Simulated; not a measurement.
## Spin valve Cu(110) / 4 Ni(110) / 7 Cu(110) / 4 Ni(110) / Cu(110) and its spacer series

Aim: conductance with parallel and antiparallel films against the spacer's thickness, first Cu(110) / 4 Ni(110) / 7 Cu(110) / 4 Ni(110) / Cu(110).

Calculated with an electronic-structure code; plane-wave DFT, PBE, PAW files, collinear spin; ballistic transport by layer matching (Landauer), zero bias; PAW set soft_1.

In doubt: warnings of the run leave room for a lower electronic state, so energies may not be the lowest and differences between runs may mislead.

## 1. The structure

The cell holds 28 atoms: 20 Cu and 8 Ni. Its edges and angles: a = 2.556 Å, b = 3.615 Å, c = 35.034 Å, α = 90.0°, β = 90.0°, γ = 90.0°. It derives from Cu and Ni. Regions: lead, 13 atoms (13 Cu); films, 15 atoms (8 Ni and 7 Cu). The structure is stacked along c, and the current runs across the ab planes.

## 2. Parallel, 7-layer spacer

Two magnetic films with parallel starting moments sit in the lead. A narrow smearing and a dense mesh are used since the coupling energy is a small difference of large numbers. Energies from -0.27 to 0.27 eV in steps of 0.036 eV cover the slope of the Fermi function at 300 K, so the program can form a conductance.

File input.yaml:

```yaml
crystal:
  lattice:
    - [2.5561627297, 0.0, 0.0]
    - [0.0, 3.61496, 0.0]
    - [0.0, 0.0, 35.0337147794]
  atoms:
    - { symbol: Cu, position: [0.0, 0.0, 0.0182407343] }
    - { symbol: Cu, position: [0.5, 0.5, 0.0547222029] }
    - { symbol: Cu, position: [0.0, 0.0, 0.0912036714] }
    - { symbol: Cu, position: [0.5, 0.5, 0.12768514] }
    - { symbol: Cu, position: [0.0, 0.0, 0.1641666086] }
    - { symbol: Cu, position: [0.5, 0.5, 0.2006480772] }
    - { symbol: Ni, position: [0.0, 0.0, 0.2357869757], spin: 1.0 }
    - { symbol: Ni, position: [0.5, 0.5, 0.2695833043], spin: 1.0 }
    - { symbol: Ni, position: [0.0, 0.0, 0.3033796329], spin: 1.0 }
    - { symbol: Ni, position: [0.5, 0.5, 0.3371759614], spin: 1.0 }
    - { symbol: Cu, position: [0.0, 0.0, 0.37231486] }
    - { symbol: Cu, position: [0.5, 0.5, 0.4087963286] }
    - { symbol: Cu, position: [0.0, 0.0, 0.4452777971] }
    - { symbol: Cu, position: [0.5, 0.5, 0.4817592657] }
    - { symbol: Cu, position: [0.0, 0.0, 0.5182407343] }
    - { symbol: Cu, position: [0.5, 0.5, 0.5547222029] }
    - { symbol: Cu, position: [0.0, 0.0, 0.5912036714] }
    - { symbol: Ni, position: [0.5, 0.5, 0.62634257], spin: 1.0 }
    - { symbol: Ni, position: [0.0, 0.0, 0.6601388986], spin: 1.0 }
    - { symbol: Ni, position: [0.5, 0.5, 0.6939352271], spin: 1.0 }
    - { symbol: Ni, position: [0.0, 0.0, 0.7277315557], spin: 1.0 }
    - { symbol: Cu, position: [0.5, 0.5, 0.7628704542] }
    - { symbol: Cu, position: [0.0, 0.0, 0.7993519228] }
    - { symbol: Cu, position: [0.5, 0.5, 0.8358333914] }
    - { symbol: Cu, position: [0.0, 0.0, 0.87231486] }
    - { symbol: Cu, position: [0.5, 0.5, 0.9087963286] }
    - { symbol: Cu, position: [0.0, 0.0, 0.9452777971] }
    - { symbol: Cu, position: [0.5, 0.5, 0.9817592657] }
magnetization:
  spin_polarized: true
kpoints:
  mp_grid: { grid: [16, 12, 1] }
hamiltonian:
  xc: pbe
  pseudopotentials: { kind: paw, paw: { folder: soft_1 } }
scf:
  occupations: { method: fermi_dirac, width: 0.05 }
output:
  transmission:
    leads: [[0, 1]]
    kmesh: [18, 14]
    e_range: [-0.27, 0.27]
    de: 0.036
  write_potential: true
  write_density: true
  volumetric_format: npy
```

The run is started by

```bash
> dft run input.yaml --threads 8 --pin off --max-ram 15360MiB --backend cpu --events-out ev --progress --plain --runs-dir out
```

Numbers of over 12 decimals in the logs are rounded to 6 here.

What it wrote:

```text
Engine: dft, x86_64-unknown-linux-gnu
Pseudopotentials: kind: paw
Pseudopotential: Cu, paw, valence charge 19, recommended cutoff 420 eV (normal), soft_1/Cu.paw
Pseudopotential: Ni, paw, valence charge 18, recommended cutoff 420 eV (normal), soft_1/Ni.paw
Functional definition: PBE
  parameter kappa = 0.804
  parameter beta = 0.066725
  exchange = pbe_x(kappa = kappa, mu = beta*pi^2/3)
  correlation = pbe_c(beta = beta)
Crystal: 28 atoms, lattice volume = 323.726 Å³
Basis set: ecut = 420 eV, 6341 PW (Γ)
Bands: 320, of which v1, the nominal top of the filled ones, is band 262 counted from 1 (261 counted from 0)
Symmetry: 8 space group operations
Space group: Pmmm (ITA 47), of the structure as read, at distance tolerance 6.9e-5 Å
Magnetic group: BNS 47.249 (UNI 347), of the structure as read, at distance tolerance 6.9e-5 Å
k-points: 63 of 192
Non-local potential: Cu, projectors of the file, l = 0: 3, l = 1: 2, l = 2: 3, l = 3: 1
Non-local potential: Ni, projectors of the file, l = 0: 3, l = 1: 2, l = 2: 3, l = 3: 1
PAW form: soft (Blöchl's): semilocal exchange-correlation on the pseudo side does not see the compensation charge
PAW one-centre angular grid: Cu, 590 points (default); XC on 64 Gauss nodes
PAW one-centre angular grid: Ni, 590 points (default); XC on 64 Gauss nodes
Initial density: superposition of atomic densities (chi_scale 0.1, normalization cell)
Starting moments: Σ|m| = 8 μB on 8 of 28 sites
Initial wavefunctions: pseudopotential atomic-orbital guess
Functional: x = pbe(κ = 0.804, μ = 0.219515), c = pbe(β = 0.066725)
SCF iter   1: F=—  HF=-179232.483164 eV  |F-HF|=—  |Δ(HF+E_count)|=         —  Δρ=1.89e-1 (↑1.63e-1 ↓1.89e-1)  dr2=7.59e2  dr2_m=1.29e1  M=0.823 μB ∫|m|=1.034 μB  β_m=0.30  ethr=3.10e-3  ⟨swp⟩=4.5  Hψ=122287  notcnv=0  defer=1031
Mixer restart at iter 1: flushing history
preconditioner: auto → Kerker (q_TF=auto, 2.956 Å⁻¹)  [metal: Δε(μ)=0.000 eV  Ē_g=8.988 eV  σ=0.050 eV  W_gap=0.00  n_scr=124 (ndim 8)  ℏωp=35.7 eV  f_vac=0.000  D(μ)=26.77/eV (n_scr^D=332)]
spin=Collinear: Kerker preconditioning applied to the charge; magnetization (m = ρ↑ − ρ↓) channel mixes plain (no charge-response kernel on spin).
SCF iter   2: F=—  HF=-179226.657167 eV  |F-HF|=—  |Δ(HF+E_count)|=    5.83e0  Δρ=3.99e-2 (↑3.99e-2 ↓2.82e-2)  dr2=9.00e1  dr2_m=2.02e0  M=2.602 μB ∫|m|=3.007 μB  β_m=0.31  ethr=3.10e-3  ⟨swp⟩=3.1  Hψ=82778  notcnv=0  defer=5343
SCF iter   3: F=—  HF=-179222.523585 eV  |F-HF|=—  |Δ(HF+E_count)|=    4.13e0  Δρ=6.82e-2 (↑3.99e-2 ↓6.82e-2)  dr2=2.14e2  dr2_m=3.73e0  M=0.914 μB ∫|m|=1.187 μB  β_m=0.33  ethr=3.10e-3  ⟨swp⟩=2.0  Hψ=62270  notcnv=0  defer=5538
SCF iter   4: F=—  HF=-179221.970822 eV  |F-HF|=—  |Δ(HF+E_count)|=   5.53e-1  Δρ=2.73e-2 (↑1.47e-2 ↓2.73e-2)  dr2=1.06e2  dr2_m=4.93e-1  M=0.651 μB ∫|m|=0.917 μB  β_m=0.33  ethr=3.10e-3  ⟨swp⟩=2.0  Hψ=47351  notcnv=0  defer=5488
SCF iter   5: F=—  HF=-179221.526412 eV  |F-HF|=—  |Δ(HF+E_count)|=   4.44e-1  Δρ=1.56e-2 (↑9.87e-3 ↓1.56e-2)  dr2=5.32e1  dr2_m=7.66e-2  M=1.168 μB ∫|m|=1.467 μB  β_m=0.31  ethr=3.10e-3  ⟨swp⟩=2.0  Hψ=47721  notcnv=0  defer=5572
SCF iter   6: F=—  HF=-179221.279920 eV  |F-HF|=—  |Δ(HF+E_count)|=   2.46e-1  Δρ=1.86e-2 (↑9.24e-3 ↓1.86e-2)  dr2=2.64e0  dr2_m=4.44e-1  M=3.031 μB ∫|m|=3.461 μB  β_m=0.38  ethr=3.10e-3  ⟨swp⟩=2.0  Hψ=41664  notcnv=0  defer=5574
SCF iter   7: F=—  HF=-179221.249924 eV  |F-HF|=—  |Δ(HF+E_count)|=   3.00e-2  Δρ=1.41e-2 (↑7.80e-3 ↓1.41e-2)  dr2=1.33e0  dr2_m=2.31e-1  M=3.302 μB ∫|m|=3.821 μB  β_m=0.42  ethr=5.03e-4  ⟨swp⟩=2.1  Hψ=47850  notcnv=0  defer=5526
SCF iter   8: F=—  HF=-179221.152342 eV  |F-HF|=—  |Δ(HF+E_count)|=   9.76e-2  Δρ=8.51e-3 (↑5.10e-3 ↓8.51e-3)  dr2=1.44e0  dr2_m=1.64e-2  M=3.415 μB ∫|m|=4.109 μB  β_m=0.44  ethr=2.54e-4  ⟨swp⟩=2.1  Hψ=51008  notcnv=0  defer=5526
SCF iter   9: F=—  HF=-179221.138471 eV  |F-HF|=—  |Δ(HF+E_count)|=   1.39e-2  Δρ=3.10e-3 (↑3.10e-3 ↓2.45e-3)  dr2=3.42e-1  dr2_m=9.27e-4  M=3.620 μB ∫|m|=4.333 μB  β_m=0.45  ethr=2.54e-4  ⟨swp⟩=2.0  Hψ=44669  notcnv=0  defer=5518
[...]
SCF iter  19: F=—  HF=-179221.137104 eV  |F-HF|=—  |Δ(HF+E_count)|=   1.79e-6  Δρ=9.48e-6 (↑9.11e-6 ↓9.48e-6)  dr2=7.58e-7  dr2_m=3.98e-9  M=3.754 μB ∫|m|=4.510 μB  β_m=0.55  ethr=2.85e-9  ⟨swp⟩=2.0  Hψ=57387  notcnv=0  defer=5518
SCF iter  20: F=—  HF=-179221.137104 eV  |F-HF|=—  |Δ(HF+E_count)|=   5.58e-8  Δρ=6.65e-6 (↑6.65e-6 ↓6.20e-6)  dr2=3.15e-6  dr2_m=1.07e-8  M=3.754 μB ∫|m|=4.510 μB  β_m=0.55  ethr=1.45e-10  ⟨swp⟩=2.0  Hψ=72759  notcnv=0  defer=5518
SCF iter  21: F=—  HF=-179221.137104 eV  |F-HF|=—  |Δ(HF+E_count)|=   1.20e-8  Δρ=7.92e-6 (↑4.55e-6 ↓7.92e-6)  dr2=2.12e-6  dr2_m=4.57e-8  M=3.754 μB ∫|m|=4.510 μB  β_m=0.52  ethr=1.45e-10  ⟨swp⟩=1.1  Hψ=40334  notcnv=0  defer=5518
SCF iter  22: F=—  HF=-179221.137104 eV  |F-HF|=—  |Δ(HF+E_count)|=   2.45e-8  Δρ=4.12e-6 (↑3.23e-6 ↓4.12e-6)  dr2=1.14e-6  dr2_m=1.26e-8  M=3.754 μB ∫|m|=4.510 μB  β_m=0.55  ethr=1.45e-10  ⟨swp⟩=1.0  Hψ=40334  notcnv=0  defer=5518
SCF iter  23: F=—  HF=-179221.137104 eV  |F-HF|=—  |Δ(HF+E_count)|=  2.91e-11  Δρ=2.92e-6 (↑2.08e-6 ↓2.92e-6)  dr2=2.10e-7  dr2_m=4.11e-9  M=3.754 μB ∫|m|=4.510 μB  β_m=0.46  ethr=1.45e-10  ⟨swp⟩=1.0  Hψ=40320  notcnv=0  defer=5518
SCF iter  24: F=—  HF=-179221.137104 eV  |F-HF|=—  |Δ(HF+E_count)|=   3.03e-9  Δρ=2.08e-6 (↑1.62e-6 ↓2.08e-6)  dr2=5.10e-8  dr2_m=2.27e-9  M=3.754 μB ∫|m|=4.510 μB  β_m=0.39  ethr=4.00e-11  ⟨swp⟩=1.7  Hψ=40874  notcnv=0  defer=5518
SCF iter  25: F=—  HF=-179221.137104 eV  |F-HF|=—  |Δ(HF+E_count)|=   2.07e-9  Δρ=2.51e-6 (↑1.26e-6 ↓2.51e-6)  dr2=1.46e-7  dr2_m=1.83e-9  M=3.754 μB ∫|m|=4.510 μB  β_m=0.64  ethr=9.72e-12  ⟨swp⟩=1.9  Hψ=41670  notcnv=0  defer=5518
SCF iter  26: F=—  HF=-179221.137104 eV  |F-HF|=—  |Δ(HF+E_count)|=   1.92e-9  Δρ=2.58e-6 (↑1.29e-6 ↓2.58e-6)  dr2=1.39e-7  dr2_m=1.91e-9  M=3.754 μB ∫|m|=4.510 μB  β_m=0.50  ethr=9.72e-12  ⟨swp⟩=1.0  Hψ=40320  notcnv=0  defer=5518
SCF iter  27: F=—  HF=-179221.137104 eV  |F-HF|=—  |Δ(HF+E_count)|=   1.98e-9  Δρ=2.59e-6 (↑8.00e-7 ↓2.59e-6)  dr2=1.02e-7  dr2_m=2.59e-9  M=3.754 μB ∫|m|=4.510 μB  β_m=0.56  ethr=9.72e-12  ⟨swp⟩=1.0  Hψ=40322  notcnv=0  defer=5518
SCF iter  28: F=-179221.137104 eV  HF=-179221.137104 eV  |F-HF|=6.64e-9  |Δ(HF+E_count)|=   1.05e-9  Δρ=1.03e-6 (↑4.61e-7 ↓1.03e-6)  dr2=6.96e-9  dr2_m=4.06e-10  M=3.754 μB ∫|m|=4.510 μB  ethr=9.72e-12  ⟨swp⟩=8.5  Hψ=150720  notcnv=0
SCF 1 converged in 28 iterations: F = -179221.137104 eV  dr2 = 6.96e-9
  greatest PAW one-centre occupation: 1.001 electrons in one spin orbital (limit 2), on the Ni atom at site 20 (counted from 0), in its partial waves of l = 1
WARN: an SCF from antiferromagnetic starting moments (0.00, 0.00, 0.00, 0.00, 0.00, 0.00, -1.00, -1.00, -1.00, -1.00, 0.00, 0.00, 0.00, 0.00, 0.00, 0.00, 0.00, 1.00, 1.00, 1.00, 1.00, 0.00, 0.00, 0.00, 0.00, 0.00, 0.00, 0.00 Bohr magnetons, atom by atom) was not made, by what the run has read of turns of its moments that order reads lower: the deck asks for what bars it, or types moments that do (magnetization.spin_p [...]
transmission: 896 of 8960 steps passed
transmission: 1792 of 8960 steps passed
[...]
transmission: 8960 of 8960 steps passed
some or all of what a close reads of its open shells is tried by no SCF: some or all of their fillings by name were not asked, since the model of its bands would take too long in so large a cell. Whether a lower state lies along it is not known (a run that goes on reads the state that it goes on from)
SCF converged after 28 iterations
Magnetization: 3.7538 μB (263.8769 up, 260.1231 down)
Absolute magnetization: 4.5261 μB (∫|ρ↑−ρ↓|, with the PAW one-centre terms)
Spin contamination: 0.1957 ħ² per cell (⟨S²⟩ above its minimum at these occupations)
Per-site moments (μB) at R_I (Å): [(-0.000495198, 1.054417), (-0.00106391, 1.054417), (-0.000192714, 1.054417), (-0.0024768, 1.054417), (-0.00390106, 1.035015), (0.00336113, 0.996211), (0.417274, 0.976809), (0.596574, 0.976809), (0.598353, 0.976809), (0.416333, 0.976809), (0.00350287, 0.996211), (-0.00367005, 1.035015), (-0.00251949, 1.054417), (0.000452171, 1.054417), (-0.00251949, 1.054417), (-0.00367005, 1.035015) [...]
Free energy (F): -179221.137104 eV
Harris-Foulkes:  -179221.137104 eV  (|F-HF|=6.64e-9)
Internal energy: -179220.968962 eV  (E = F + TS)
E sigma→0 (E₀):  -179221.053033 eV
Entropy (-TS):   -0.168143 eV (-6.005 meV/atom)
Fermi energy:    16.690548 eV
--- Per-component energies (eV) ---
  E_band       = -9665.517991
  E_kinetic    = 7951.396675
  E_local      = -112173.019384  (includes V_loc(G=0)·N_el)
  E_nonlocal   = 16852.609351
  E_hartree    = 50130.521858
  E_xc         = -2282.883533
  E_vxc        = -2946.866723  (∫ρ·V_xc dr)
  E_paw        = -49548.815046  (= ΣΔE_a)
  E_vpaw       = -19610.705038  (= ΣTr[D̂ρ^β])
  E_aug_tail   = 0.027054  (compensation charges beyond the density's cutoff)
  E_ewald      = -90150.805937
  E_smearing   = -0.168143  (= −TS)
  E_closure    = -0.000000  (closes the sum)
  Σ components = -179221.137104   (vs F -179221.137104, Δ=0.00e0)
--- Band table (eV; the first three rows and the last of 126) ---
  k-point 0 ↑: bands = [... 258 lower, 16.0042, 16.1268, 16.1277, 16.1305, 16.1707, 16.2956, 16.2956, 17.0067, ... 54 higher]
  k-point 1 ↑: bands = [... 258 lower, 15.9802, 16.1117, 16.1520, 16.1575, 16.1578, 16.2729, 16.2730, 16.9911, ... 54 higher]
  k-point 2 ↑: bands = [... 258 lower, 15.9609, 16.0539, 16.0933, 16.2016, 16.2016, 16.2196, 16.2197, 16.7051, ... 54 higher]
  k-point 62 ↓: bands = [... 258 lower, 17.5434, 17.5541, 17.5564, 17.5695, 18.5889, 18.6098, 18.6952, 18.7152, ... 54 higher]
--- Transmission ---
  basis      : 85 plane waves across, 56 finite elements along
  points     : 80, standing for a mesh of 18 x 14
  filling    : by the input's occupations and mesh, since the crystals that have channels conduct as metals do. If one of these is a semiconductor, that mesh has misplaced its level
  energies   : 16 from -0.270000 to 0.270000 eV about the Fermi level, 0.036000 eV apart; the leads are filled to 0.000000 eV, and channels, transmission and decay are at 0.018000 eV
  crystal 0  : Cu2, at the sites [0, 1], period 2.5562 Å, over 16.62 Å; its Hamiltonian steps by up to 3.0 meV
    offset         : up to 0.0000 Å between an atom of the period and one for which it stands
    filled         : 15.2 meV under the level at which it is neutral
    channels       : 1.369048e0 up, 1.369048e0 down
    conductance    : 1.1426e15 S/m² at 300 K; may be off by some 0.0 % by where its bands' edges are placed, 7.5 % from the k-mesh, 0.0 % from the distance to neutral
    slowest decay  : 0.1420 /Å at (0.0556, 0.4286)
  junction   : crystal 0 to crystal 0, -0.00 to 32.48 Å
    transmission   : 1.051683e0 up, 5.924137e-1 down
    conductance    : 6.8931e14 S/m² at 300 K (6.9739e14 on every other point, 6.8967e14 on every other energy)
    error estimate : 0.1 % from the energy spacing and 0.0 % from band edges of the leads and from resonances (wavevectors taken as independent; lower de), 8.6 % from the k-mesh, 0.9 % from the steps of its leads' Hamiltonians or their offsets (lay more layers), 1.0 % from the distance to neutral
    resistance     : 4.4318e-4 Ω µm² beyond half of each lead's own
```

It took 15 min on 8 threads of Intel Xeon at 2.70GHz, shared host; peak memory 10 GiB; 1.6 h of CPU time.

This step gave:

| Item | Value |
| --- | --- |
| free energy | -179221.1371 eV |
| energy at zero smearing | -179221.0530 eV |
| Fermi energy | 16.69 eV |
| magnetization | 3.754 μB |
| absolute magnetization | 4.526 μB |
| cell area | 9.240 Å² |
| step of the lead's potential | 3 meV |
| ballistic conductance of the lead | 1.14e15 S/m² |
| estimated errors of the lead's conductance | 0, 7.5, 0 % (band edges, k-mesh, distance from neutral) |
| lead conductance per cell | 1.363 G₀ |
| conductance of the junction | 6.89e14 S/m² |
| junction conductance per cell | 0.8221 G₀ |
| estimated errors of the junction's conductance | 0.1, 0, 8.6, 0.9, 1 % (energy step, band edges, k-mesh, leads' steps, distance from neutral) |
| area resistance that the stack adds (contact term taken off, spin by spin) | 0.4432 fΩ m² |

Per spin. Transmission, zone mean against energy, zero at the Fermi level:

```tsv
energy (eV)	T up	T down
-0.270	0.894	0.638
-0.234	0.915	0.594
-0.198	0.912	0.523
-0.162	0.960	0.545
-0.126	0.963	0.567
-0.090	0.978	0.563
-0.054	1.00	0.596
-0.018	1.02	0.617
0.018	1.05	0.592
0.054	1.08	0.654
0.090	1.09	0.652
0.126	1.09	0.669
0.162	1.07	0.698
0.198	1.11	0.722
0.234	1.11	0.764
0.270	1.11	0.835
```

Per spin. Table of open channels, zone mean by energy, zero at the Fermi level:

```tsv
energy (eV)	lead up	lead down
-0.270	1.35	1.36
-0.234	1.37	1.37
-0.198	1.35	1.35
-0.162	1.35	1.35
-0.126	1.35	1.35
-0.090	1.35	1.35
-0.054	1.35	1.35
-0.018	1.37	1.37
0.018	1.37	1.37
0.054	1.35	1.35
0.090	1.37	1.37
0.126	1.37	1.37
0.162	1.37	1.38
0.198	1.41	1.41
0.234	1.41	1.41
0.270	1.41	1.41
```

Transmission over k1 and k2. At -0.0180 eV from the Fermi level (the log's summary may quote the solved energy on the other side of it), spin up.

Ten even steps from '0' (0.00) to '9' (2.00):
```
975579970007997557
643445899999854434
044444569996544444
004444448884444440
004444433333444440
004444433333444440
005444333333344450
004444433333444440
004444433333444440
004444448884444440
044444569996544444
643445899999854434
975579970007997557
899999800000899999
```
Columns: k1 (b1) from -0.5 to 0.444; rows upwards: k2 (b2) from -0.5 to 0.429.

Open channels over k1 and k2. At -0.0180 eV from the Fermi level (the log's summary may quote the solved energy on the other side of it), spin up.

Values, 14 rows by 16 columns, each cell a mean:
```
2.00 2.00 2.00 2.00 2.00 2.00 2.00 0.22 0.00 0.44 2.00 2.00 2.00 2.00 2.00 2.00
1.89 1.00 1.00 1.44 2.00 2.00 2.00 2.00 2.00 2.00 2.00 2.00 2.00 1.33 1.00 1.00
1.89 1.00 1.00 1.00 1.00 1.67 2.00 2.00 2.00 2.00 2.00 1.56 1.00 1.00 1.00 1.00
1.89 1.00 1.00 1.00 1.00 1.00 1.78 2.00 2.00 2.00 1.67 1.00 1.00 1.00 1.00 1.00
1.89 1.00 1.00 1.00 1.00 1.00 1.00 1.00 1.00 1.00 1.00 1.00 1.00 1.00 1.00 1.00
1.89 1.00 1.00 1.00 1.00 1.00 1.00 1.00 1.00 1.00 1.00 1.00 1.00 1.00 1.00 1.00
1.89 1.00 1.00 1.00 1.00 1.00 1.00 1.00 1.00 1.00 1.00 1.00 1.00 1.00 1.00 1.00
1.89 1.00 1.00 1.00 1.00 1.00 1.00 1.00 1.00 1.00 1.00 1.00 1.00 1.00 1.00 1.00
1.89 1.00 1.00 1.00 1.00 1.00 1.00 1.00 1.00 1.00 1.00 1.00 1.00 1.00 1.00 1.00
1.89 1.00 1.00 1.00 1.00 1.00 1.78 2.00 2.00 2.00 1.67 1.00 1.00 1.00 1.00 1.00
1.89 1.00 1.00 1.00 1.00 1.67 2.00 2.00 2.00 2.00 2.00 1.56 1.00 1.00 1.00 1.00
1.89 1.00 1.00 1.44 2.00 2.00 2.00 2.00 2.00 2.00 2.00 2.00 2.00 1.33 1.00 1.00
2.00 2.00 2.00 2.00 2.00 2.00 2.00 0.22 0.00 0.44 2.00 2.00 2.00 2.00 2.00 2.00
2.00 2.00 2.00 2.00 2.00 2.00 2.00 0.22 0.00 0.44 2.00 2.00 2.00 2.00 2.00 2.00
```
Columns: k1 (b1) from -0.5 to 0.444; rows upwards: k2 (b2) from -0.5 to 0.429.

The lead's potential steps by 3 meV from period to period, small in itself. The program estimates the junction's conductance to 8.6 % from the k-mesh, 1 % from the leads' distance from neutral and 0.9 % from their steps.

By hand: 1/G − 1/G_lead = 1/0.6893 − 1/1.143 = 0.576 fΩ m² with G in 10¹⁵ S/m²; the program, which takes the two spins apart, gives 0.443.

(Part 1 of 3 ends here.)

[Logs are printed without paths, hosts, clocks, repeated set-up lines and the standing remarks that a program may print on its own settings, such as how far it seeks lower states.]

[Hosts, paths, dates, database ids (printed as entryN), source tags and the programs' standing remarks are cut or masked in the printed files.]
